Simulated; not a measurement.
```
! title: Ta(100) / 4.5 Å / 3 layers W(100) / 5.5 Å / Ta(100): current against voltage
! method: plane-wave DFT, PBE, PAW files; density and current solved under bias between two reservoirs (Landauer), atoms on ideal sites
! program: unnamed code
! settings of one run: cutoff 420 eV, 6×6×1 k-mesh, Fermi-Dirac occupations, smearing width 0.1 eV, lead face Ta(100), film W(100), film layers 3, gap left 4.5 Å, gap right 5.5 Å
! cost: 2 runs, 56 min in all on 4 threads of Arm Neoverse V1, shared host (the runs of this entry)
! notes: The program’s warnings: xc potential rough in thin density. On every other k-point the current without the probe differs by up to 15 % (at 0.5 V), so the mesh isn’t converged. Spin-orbit coupling is left out, which matters for Ta and W.
! conductance at 0 V, with the probe: 8.0e13 S/m²
! current density at 0.5 V, with the probe: 2.47e13 A/m²
! voltage drop at 0.5 V, with the probe: 0.484 V
CELL_PARAMETERS angstrom
3.30256 0.00000 0.00000
0.00000 3.30256 0.00000
0.00000 0.00000 73.14212
ATOMIC_POSITIONS crystal
Ta 0.00000 0.00000 0.09570
Ta 0.50000 0.50000 0.11828
Ta 0.00000 0.00000 0.14086
Ta 0.50000 0.50000 0.16343
Ta 0.00000 0.00000 0.18601
Ta 0.50000 0.50000 0.20859
Ta 0.00000 0.00000 0.23116
Ta 0.50000 0.50000 0.25374
Ta 0.00000 0.00000 0.27631
Ta 0.50000 0.50000 0.29889
Ta 0.00000 0.00000 0.32147
Ta 0.50000 0.50000 0.34404
Ta 0.00000 0.00000 0.36662
Ta 0.50000 0.50000 0.38920
Ta 0.00000 0.00000 0.41177
W 0.50000 0.50000 0.47330
W 0.00000 0.00000 0.49316
W 0.50000 0.50000 0.51303
Ta 0.00000 0.00000 0.58823
Ta 0.50000 0.50000 0.61080
Ta 0.00000 0.00000 0.63338
Ta 0.50000 0.50000 0.65596
Ta 0.00000 0.00000 0.67853
Ta 0.50000 0.50000 0.70111
Ta 0.00000 0.00000 0.72369
Ta 0.50000 0.50000 0.74626
Ta 0.00000 0.00000 0.76884
Ta 0.50000 0.50000 0.79141
Ta 0.00000 0.00000 0.81399
Ta 0.50000 0.50000 0.83657
Ta 0.00000 0.00000 0.85914
Ta 0.50000 0.50000 0.88172
Ta 0.00000 0.00000 0.90430
```

[Logs are printed without paths, hosts, clocks, repeated set-up lines and the standing remarks that a program may print on its own settings, such as how far it seeks lower states.]

[Hosts, paths, dates, database ids (printed as entryN), source tags and the programs' standing remarks are cut or masked in the printed files.]
